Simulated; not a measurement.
# A thicker film of Ga2O3 (0001) from two thinner ones

In a field along its normal an insulating film takes a dipole p. Written as a length, p/(ε₀AE), it should grow by 1 − 1/ε for each ångström added.

**Method.** Plane waves with PAW datasets (the program's set soft_2), PBEsol; corundum films relaxed at a bulk in-plane lattice constant near the measured one, then held in weak fields of both signs with a dipole correction (A is the cell's area, E the outer field).

```tsv
run	distance between the outer atoms (Å)	p/(ε₀AE) (Å)
3 units	4.521	5.317
4 units	6.880	7.144
6 units	11.408	?
```

Q: Estimate the withheld value from the rows shown.

Two rows fix a line: slope = (7.144 − 5.317) / (6.880 − 4.521) = 0.7745, intercept 1.8155. That slope means ε = 1/(1 − 0.7745) = 4.43. At 11.408 it gives 0.7745 × 11.408 + 1.8155 = 10.651 Å, beyond the rows fitted. Rounding of the rows alone allows about ±0.004 Å there; two rows can't show whether the line holds.

The run itself gives 10.620 Å: a miss of −0.031 Å, or 0.3 % of the value. The length is met to within 1 %, though ε is more sensitive than the length: the two thickest films give ε = 4.30.

**Limits.** This is the electronic response alone. A unit is one step of the cut along the normal (a plane, a pair of planes or a cell), and the layers relax along it, away from their bulk spacing where the functional's lattice constant differs from the one held.

Measured cost of this study's runs, whether or not they are used above (PBEsol, Ga2O3, k-mesh 6×6×1, cutoff 420 eV), all on 4 threads of Arm Neoverse V1, shared host:

| run | atoms | runs | wall time |
| --- | --- | --- | --- |
| relaxation of atoms | 15 | 3 | 75 s to 1.8 min each |
| SCF | 15 | 2 | 18 s each |
| relaxation of atoms | 20 | 1 | 3.4 min |
| SCF | 20 | 2 | 28 s each |
| relaxation of atoms and DOS | 30 | 1 | 8.6 min |
| SCF | 30 | 2 | 60 to 63 s each |
| relaxation of atoms | 30 | 2 | 3.5 min each |

[Logs are printed without paths, hosts, clocks, repeated set-up lines and the standing remarks that a program may print on its own settings, such as how far it seeks lower states.]
